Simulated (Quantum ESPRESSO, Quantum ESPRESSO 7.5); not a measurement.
# 1T-HfSSe, 2 layers, AA stacking, stepped through the field along the normal

Wanted: a table for 1T-HfSSe, 2 layers, AA stacking against the field along the normal, and what can be fitted to it.

Program: Quantum ESPRESSO 7.5. Level of theory: plane-wave DFT, PBE, GBRV ultrasoft pseudopotentials (geometry by pw.x at PBE-D3(BJ), GBRV ultrasoft). Results are calculated unless marked as measured.

## Step 1: Set-up

The cell holds 6 atoms: 2 Se, 2 Hf and 2 S. Cell: a = 3.700 Å, b = 3.700 Å, c = 26.924 Å, α = 90.0°, β = 90.0°, γ = 120.0°. It derives from HfSSe. Vacuum lies along c.

Set-up: Cell and atoms are relaxed without a field with a D3(BJ) correction and then held. Sawtooth field with dipole correction, 17 Å of vacuum in the starting cell, Fermi-Dirac smearing of 0.002 Ry; bands along a path at each field.

Members -0.05, 0.1, -0.1, 0.2, -0.2, 0.3 and -0.3 took the same steps and show in the table alone.

This sheet is a model structure: its symmetry is held, and its stability is not tested here.

## Step 2: Variable-cell relaxation of the reference

What the set-up leaves free in this member is relaxed.

ref.relax.in

```
&control
  prefix = 'ref.relax'
  outdir = './out'
  pseudo_dir = './pseudo'
  nstep = 80
  forc_conv_thr = 0.0004
  calculation = 'vc-relax'
  etot_conv_thr = 1e-06
/
&system
  ibrav = 0
  nat = 6
  ntyp = 3
  ecutwfc = 50
  ecutrho = 250
  vdw_corr = 'grimme-d3'
  dftd3_version = 4
  occupations = 'smearing'
  smearing = 'fd'
  degauss = 0.004
/
&electrons
  conv_thr = 1e-09
  mixing_beta = 0.4
  electron_maxstep = 120
  mixing_mode = 'plain'
/
&ions
/
&cell
  cell_dofree = '2Dxy'
  press_conv_thr = 0.3
/
ATOMIC_SPECIES
  Se  78.9710  se_pbe_v1.uspp.F.UPF
  Hf  178.4900  hf_pbe_v1.uspp.F.UPF
  S   32.0600  s_pbe_v1.4.uspp.F.UPF
CELL_PARAMETERS angstrom
  3.70000000000000 0.00000000000000 0.00000000000000
  -1.85000000000000 3.20429399400242 0.00000000000000
  0.00000000000000 0.00000000000000 26.92424315035453
ATOMIC_POSITIONS crystal
  Se  0.666666666700 0.333333333300 0.315700610507
  Hf  0.000000000000 0.000000000000 0.382644469421
  S   0.333333333300 0.666666666700 0.440574002728
  Se  0.666666666700 0.333333333300 0.559425997272
  Hf  0.000000000000 0.000000000000 0.626369856186
  S   0.333333333300 0.666666666700 0.684299389493
K_POINTS automatic
  12 12 1 0 0 0
```

Run with:

```console
> OMP_NUM_THREADS=1 mpirun -n 4 pw.x -nk 4 -in ref.relax.in > ref.relax.out
```

The log of the run:

```text
Program PWSCF v.7.5 starts
[citation notice left out]

     Parallel version (MPI & OpenMP), running on       4 processor cores
     Number of MPI processes:                 4
     Threads/MPI process:                     1

     MPI processes distributed on     1 nodes
[...]
Current dimensions of program PWSCF are:
     Max number of different atomic species (ntypx) = 10
     Max number of k-points (npk) =  40000
     Max angular momentum in pseudopotentials (lmaxx) =  4
     Message from routine setup:
     using ibrav=0 with symmetry is DISCOURAGED, use correct ibrav instead

     K-points division:     npool     =       4
     Subspace diagonalization in iterative solution of the eigenvalue problem:
     a serial algorithm will be used

     G-vector sticks info
     --------------------
     sticks:   dense  smooth     PW     G-vecs:    dense   smooth      PW
     Sum         847     673    199               144083   103045   16487

     Using Slab Decomposition

     bravais-lattice index     =            0
     lattice parameter (alat)  =       6.9920  a.u.
     unit-cell volume          =    2154.1413 (a.u.)^3
     number of atoms/cell      =            6
     number of atomic types    =            3
     number of electrons       =        48.00
     number of Kohn-Sham states=           29
     kinetic-energy cutoff     =      50.0000  Ry
     charge density cutoff     =     250.0000  Ry
     scf convergence threshold =      1.0E-09
     mixing beta               =       0.4000
     number of iterations used =            8  plain     mixing
     energy convergence thresh.=      1.0E-06
     force convergence thresh. =      4.0E-04
     press convergence thresh. =      3.0E-01
     Exchange-correlation=  SLA  PW   PBX  PBC
                           (   1   4   3   4   0   0   0)
     nstep                     =           80

     celldm(1)=   6.991987  celldm(2)=   0.000000  celldm(3)=   0.000000
     celldm(4)=   0.000000  celldm(5)=   0.000000  celldm(6)=   0.000000

     crystal axes: (cart. coord. in units of alat)
               a(1) = (   1.000000   0.000000   0.000000 )
               a(2) = (  -0.500000   0.866025   0.000000 )
               a(3) = (   0.000000   0.000000   7.276822 )

     reciprocal axes: (cart. coord. in units 2 pi/alat)
               b(1) = (  1.000000  0.577350 -0.000000 )
               b(2) = (  0.000000  1.154701  0.000000 )
               b(3) = (  0.000000 -0.000000  0.137423 )

     PseudoPot. # 1 for Se read from file:
     ./pseudo/se_pbe_v1.uspp.F.UPF
     Pseudo is Ultrasoft + core correction, Zval =  6.0
     Generated by new atomic code, or converted to UPF format
     Using radial grid of  877 points,  6 beta functions with:
                l(1) =   0
                l(2) =   0
                l(3) =   1
                l(4) =   1
                l(5) =   2
                l(6) =   2
     Q(r) pseudized with  8 coefficients,  rinner =    1.300   1.300   1.300
                                                       1.300   1.300

     PseudoPot. # 2 for Hf read from file:
     ./pseudo/hf_pbe_v1.uspp.F.UPF
     Pseudo is Ultrasoft + core correction, Zval = 12.0
     Generated by new atomic code, or converted to UPF format
     Using radial grid of  921 points,  8 beta functions with:
                l(1) =   0
                l(2) =   0
                l(3) =   0
                l(4) =   1
                l(5) =   1
                l(6) =   2
                l(7) =   2
                l(8) =   3
     Q(r) pseudized with  6 coefficients,  rinner =    1.200   1.200   1.200
                                                       1.200   1.200   1.200
                                                       1.200

     PseudoPot. # 3 for S  read from file:
     ./pseudo/s_pbe_v1.4.uspp.F.UPF
     Pseudo is Ultrasoft + core correction, Zval =  6.0
     Generated by new atomic code, or converted to UPF format
     Using radial grid of  907 points,  6 beta functions with:
                l(1) =   0
                l(2) =   0
                l(3) =   1
                l(4) =   1
                l(5) =   2
                l(6) =   2
     Q(r) pseudized with  8 coefficients,  rinner =    1.300   1.300   1.300
                                                       1.300   1.300

     atomic species   valence    mass     pseudopotential
     Se                6.00    78.97100     Se( 1.00)
     Hf               12.00   178.49000     Hf( 1.00)
     S                 6.00    32.06000     S ( 1.00)

      6 Sym. Ops. (no inversion) found

   Cartesian axes

     site n.     atom                  positions (alat units)
         1        Se     tau(   1) = (   0.5000000   0.2886751   2.2972973  )
         2        Hf     tau(   2) = (   0.0000000   0.0000000   2.7844359  )
         3        S      tau(   3) = (  -0.0000000   0.5773503   3.2059788  )
         4        Se     tau(   4) = (   0.5000000   0.2886751   4.0708437  )
         5        Hf     tau(   5) = (   0.0000000   0.0000000   4.5579822  )
         6        S      tau(   6) = (  -0.0000000   0.5773503   4.9795252  )

     --------------------------------------------
     DFT-D3 Dispersion Correction (3-body terms):
     --------------------------------------------
       Reference C6 values for interpolation:

         atom   Coordination number   C6
         S          0.000           268.01
         S          0.995           261.99
         S          1.990           251.62
         Se         0.000           427.35
         Se         0.990           427.57
         Se         1.981           421.05
         Hf         0.000          2882.48
         Hf         1.925          1560.77
         Hf         3.884           841.95

       Values used:

         atom   Coordination number  R0_AB[au]  C6      C8
         Se         3.116            3.332    421.05  29958.36
         Hf         8.515            4.011    841.95 170130.07
         S          3.090            3.128    251.62  12327.26
         Se         3.171            3.332    421.05  29958.36
         Hf         8.510            4.011    841.95 170130.07
         S          3.040            3.128    251.62  12327.26

         Molecular C6 ( Ry / a.u.^6 ) =     17076.27

     number of k points=    19  Fermi-Dirac smearing, width (Ry)=  0.0040
                       cart. coord. in units 2pi/alat
        k(    1) = (   0.0000000   0.0000000   0.0000000), wk =   0.0138889
        k(    2) = (   0.0000000   0.0962250   0.0000000), wk =   0.0833333
        k(    3) = (   0.0000000   0.1924501   0.0000000), wk =   0.0833333
[...]
Self-consistent Calculation

     iteration #  1     ecut=    50.00 Ry     beta= 0.40
     Davidson diagonalization with overlap
     ethr =  1.00E-06,  avg # of iterations = 10.4

     negative rho (up, down):  2.339E-01 0.000E+00

     total cpu time spent up to now is      194.2 secs

     total energy              =    -454.08555474 Ry
     estimated scf accuracy    <       0.00365576 Ry

[...]
iteration # 13     ecut=    50.00 Ry     beta= 0.40
[...]
negative rho (up, down):  2.339E-01 0.000E+00

[...]
End of self-consistent calculation

[...]
the Fermi energy is     0.6512 ev

!    total energy              =    -454.08693046 Ry
     estimated scf accuracy    <          5.9E-10 Ry
     smearing contrib. (-TS)   =      -0.00005755 Ry
     internal energy E=F+TS    =    -454.08687290 Ry

     The total energy is F=E-TS. E is the sum of the following terms:
     one-electron contribution =   -1892.70498558 Ry
     hartree contribution      =     949.31802019 Ry
     xc contribution           =    -227.64967088 Ry
     ewald contribution        =     717.06910763 Ry
     DFT-D3 Dispersion         =      -0.11934427 Ry

     convergence has been achieved in  13 iterations

     negative rho (up, down):  2.339E-01 0.000E+00

     Forces acting on atoms (cartesian axes, Ry/au):

     atom    1 type  1   force =     0.00000000    0.00000000    0.03646118
     atom    2 type  2   force =     0.00000000    0.00000000    0.00057049
     atom    3 type  3   force =     0.00000000    0.00000000   -0.03276747
     atom    4 type  1   force =     0.00000000    0.00000000    0.03364014
     atom    5 type  2   force =     0.00000000    0.00000000   -0.00250007
     atom    6 type  3   force =     0.00000000    0.00000000   -0.03540426

     Total force =     0.069245     Total SCF correction =     0.000055

     Computing stress (Cartesian axis) and pressure

     negative rho (up, down):  2.339E-01 0.000E+00
          total   stress  (Ry/bohr**3)                   (kbar)     P=      -18.73
  -0.00008134  -0.00000000   0.00000000          -11.97       -0.00        0.00
   0.00000000  -0.00008134   0.00000000            0.00      -11.97        0.00
   0.00000000   0.00000000  -0.00021932            0.00        0.00      -32.26

     Energy error            =      1.6E-02 Ry
     Gradient error          =      3.6E-02 Ry/Bohr
     Cell gradient error     =      1.2E+01 kbar

     number of scf cycles    =   3
     number of bfgs steps    =   2

     enthalpy           old  =    -454.0712125224 Ry
     enthalpy           new  =    -454.0869304576 Ry

     CASE: enthalpy          _new < enthalpy          _old

     new trust radius        =       0.1171778562 bohr
     new conv_thr            =       0.0000000009 Ry

     new unit-cell volume =   2081.12080 a.u.^3 (   308.39029 Ang^3 )
     density =      3.11787 g/cm^3

CELL_PARAMETERS (angstrom)
   3.636748568  -0.000000000   0.000000000
  -1.818374284   3.149516647   0.000000000
   0.000000000   0.000000000  26.924243150

ATOMIC_POSITIONS (crystal)
Se               0.6666666667        0.3333333333        0.3209348128
Hf               0.0000000000        0.0000000000        0.3826087182
S                0.3333333333        0.6666666667        0.4357963865
Se               0.6666666667        0.3333333333        0.5643818206
Hf               0.0000000000        0.0000000000        0.6260317514
S                0.3333333333        0.6666666667        0.6792608361

[...]
NEW-OLD atomic charge density approx. for the potential
     New effective cutoffs (rho, wfc):  258.65   51.74

     Check: negative core charge=   -0.000004

     negative rho (up, down):  2.342E-01 0.000E+00

     total cpu time spent up to now is      258.8 secs

     per-process dynamical memory:   203.7 Mb

[...]
!    total energy              =    -454.09663718 Ry
[...]
Total force =     0.010149     Total SCF correction =     0.000033
[...]
number of bfgs steps    =   3
[...]
new trust radius        =       0.0138108949 bohr
[...]
!    total energy              =    -454.09686790 Ry
[...]
Total force =     0.005796     Total SCF correction =     0.000033
[...]
number of bfgs steps    =   4
[...]
new trust radius        =       0.0151919844 bohr
[...]
!    total energy              =    -454.09715451 Ry
[...]
Total force =     0.003849     Total SCF correction =     0.000031
[...]
number of bfgs steps    =   5
[...]
new trust radius        =       0.0227879766 bohr
[...]
!    total energy              =    -454.09988836 Ry
[...]
Total force =     0.019332     Total SCF correction =     0.000046
[...]
number of bfgs steps    =  18
[...]
new trust radius        =       0.1258280517 bohr
[...]
Self-consistent Calculation

     iteration #  1     ecut=    50.00 Ry     beta= 0.40
     Davidson diagonalization with overlap
     c_bands:  1 eigenvalues not converged
     c_bands:  1 eigenvalues not converged
     ethr =  1.00E-06,  avg # of iterations = 13.8

     negative rho (up, down):  2.319E-01 0.000E+00

     total cpu time spent up to now is     1420.8 secs

     total energy              =    -453.92068734 Ry
     estimated scf accuracy    <       0.35638908 Ry

[...]
iteration # 15     ecut=    50.00 Ry     beta= 0.40
[...]
negative rho (up, down):  2.327E-01 0.000E+00

[...]
End of self-consistent calculation

          k = 0.0000 0.0000 0.0000 ( 12841 PWs)   bands (ev):

   -62.2377 -62.1763 -30.8765 -30.8162 -30.7943 -30.7943 -30.7325 -30.7325
   -13.1085 -12.9372 -11.9443 -11.7135  -4.5877  -3.9507  -2.5940  -2.5940
    -2.5110  -2.5110  -1.4877  -0.4583   0.1285   0.1285   0.2267   0.2267
     1.8251   1.8251   1.8920   1.8920   2.3346

          k = 0.0000 0.0966 0.0000 ( 12807 PWs)   bands (ev):

   -62.2374 -62.1760 -30.8743 -30.8140 -30.8052 -30.7968 -30.7434 -30.7349
   -13.0346 -12.8637 -11.9361 -11.7137  -4.4984  -3.8797  -2.8219  -2.6880
    -2.5638  -2.4777  -1.2451  -0.5338  -0.3541  -0.2712  -0.0948   0.0147
     1.8400   1.9081   2.0850   2.1518   2.5112

          k = 0.0000 0.1932 0.0000 ( 12829 PWs)   bands (ev):

   -62.2365 -62.1750 -30.8685 -30.8348 -30.8082 -30.8035 -30.7730 -30.7416
   -12.8264 -12.6574 -11.9118 -11.7138  -4.2553  -3.7151  -3.2102  -2.9682
    -2.4953  -2.3998  -1.5475  -1.4365  -0.8361  -0.4886  -0.3708  -0.3066
     1.6499   1.7171   2.5856   2.6490   2.8461

          k = 0.0000 0.2899 0.0000 ( 12844 PWs)   bands (ev):

   -62.2352 -62.1738 -30.8756 -30.8597 -30.8138 -30.8127 -30.7994 -30.7508
   -12.5272 -12.3637 -11.8700 -11.7085  -4.0186  -3.6866  -3.4271  -3.1701
    -2.4902  -2.4445  -2.3355  -2.2184  -0.8847  -0.7969  -0.6767  -0.4996
     1.3568   1.4346   3.0377   3.1153   3.1622

          k = 0.0000 0.3865 0.0000 ( 12862 PWs)   bands (ev):

   -62.2339 -62.1725 -30.9150 -30.8533 -30.8519 -30.8218 -30.7916 -30.7599
   -12.2263 -12.0765 -11.7917 -11.6722  -4.2633  -4.0329  -3.5526  -3.1592
    -2.8376  -2.4560  -2.3347  -2.3148  -1.2857  -0.9518  -0.8244  -0.8142
     1.1047   1.2037   3.3907   3.4729   3.4937

          k = 0.0000 0.4831 0.0000 ( 12872 PWs)   bands (ev):

   -62.2330 -62.1716 -30.9439 -30.8821 -30.8460 -30.8285 -30.7856 -30.7666
   -12.0517 -11.9305 -11.6518 -11.5634  -4.7049  -4.5689  -3.5072  -3.1200
    -2.5805  -2.5042  -2.3754  -2.2797  -1.6338  -1.0755  -0.9978  -0.8561
     0.9632   1.0645   3.6575   3.7258   3.7820

[...]
-3.0668  -3.0184  -2.2537  -2.2163  -2.1084  -1.9182
[key lines of the parts left out:]
total energy              =    -454.10019698 Ry
the Fermi energy is     0.5447 ev
convergence has been achieved in  14 iterations
```

Run time: 31 min. Hardware: 4 MPI ranks of Arm Neoverse V1, shared host; peak memory 1.7 GiB.

Relaxation path (22 of 25):

| step | energy less that of the first step (eV) | largest force (eV/Å) | volume (Å³) |
| --- | --- | --- | --- |
| 1 | 0.0000 | 1.8259 | 319.21 |
| 2 | -0.2779 | 1.4209 | 316.00 |
| 3 | -0.4918 | 0.9375 | 312.71 |
| 4 | -0.6238 | 0.1705 | 308.39 |
| 6 | -0.6309 | 0.0500 | 309.47 |
| 7 | -0.6357 | 0.0708 | 311.01 |
| 8 | -0.6397 | 0.0906 | 313.34 |
| 9 | -0.6408 | 0.0747 | 314.75 |
| 10 | -0.6411 | 0.0560 | 315.08 |
| 11 | -0.6415 | 0.0426 | 315.25 |
| 12 | -0.6422 | 0.0596 | 315.40 |
| 14 | -0.6445 | 0.1052 | 315.71 |
| 15 | -0.6466 | 0.1335 | 315.89 |
| 16 | -0.6497 | 0.1654 | 316.07 |
| 17 | -0.6542 | 0.1997 | 316.26 |
| 18 | -0.6607 | 0.2410 | 316.51 |
| 19 | -0.6681 | 0.2820 | 316.75 |
| 20 | -0.6723 | 0.3022 | 316.63 |
| 22 | -0.6827 | 0.0207 | 314.60 |
| 23 | -0.6827 | 0.0094 | 314.59 |
| 24 | -0.6827 | 0.0019 | 314.60 |
| 25 | -0.6842 | 0.0015 | 314.60 |

| cell as run | before | after | change |
| --- | --- | --- | --- |
| a (Å) | 3.700 | 3.673 | -0.7 % |
| b (Å) | 3.700 | 3.673 | -0.7 % |

The atoms that moved most (Å, along periodic axes as changes of fractional coordinates times the final cell, across vacuum about the mean position):

| atom | dx | dy | dz | length |
| --- | --- | --- | --- | --- |
| Se1 | 0.000 | 0.000 | 0.459 | 0.459 |
| S6 | 0.000 | 0.000 | -0.456 | 0.456 |
| Hf5 | 0.000 | 0.000 | -0.298 | 0.298 |
| Hf2 | 0.000 | 0.000 | 0.291 | 0.291 |
| S3 | 0.000 | 0.000 | 0.129 | 0.129 |
| Se4 | 0.000 | 0.000 | -0.125 | 0.125 |

Final coordinates:

```cif
data_structure
_symmetry_space_group_name_H-M 'P 1'
_symmetry_Int_Tables_number 1
_cell_length_a 3.6732
_cell_length_b 3.6732
_cell_length_c 26.9242
_cell_angle_alpha 90.000
_cell_angle_beta 90.000
_cell_angle_gamma 120.000
_cell_volume 314.60
loop_
_atom_site_label
_atom_site_type_symbol
_atom_site_fract_x
_atom_site_fract_y
_atom_site_fract_z
_atom_site_occupancy
Se1 Se 0.66667 0.33333 0.33276 1
Hf2 Hf 0.00000 0.00000 0.39344 1
S3 S 0.33333 0.66667 0.44537 1
Se4 Se 0.66667 0.33333 0.55477 1
Hf5 Hf 0.00000 0.00000 0.61532 1
S6 S 0.33333 0.66667 0.66735 1
```

 The last row is no step: it is a fresh SCF in the final cell with a new plane-wave basis, -1 meV from the row before.

Numbers from this step:

```
free energy  : -6178.3598 eV
Fermi energy : 0.61 eV
```

(Continued in part 2 of 4.)

[Logs are printed without paths, hosts, clocks, repeated set-up lines and the standing remarks that a program may print on its own settings, such as how far it seeks lower states.]

[Hosts, paths, dates, database ids (printed as entryN), source tags and the programs' standing remarks are cut or masked in the printed files.]

[Maps of the electrostatic potential energy from the unnamed code leave out the sawtooth potential of an applied field or a dipole correction, so their vacuum need not be flat; planar profiles and work functions include it.]
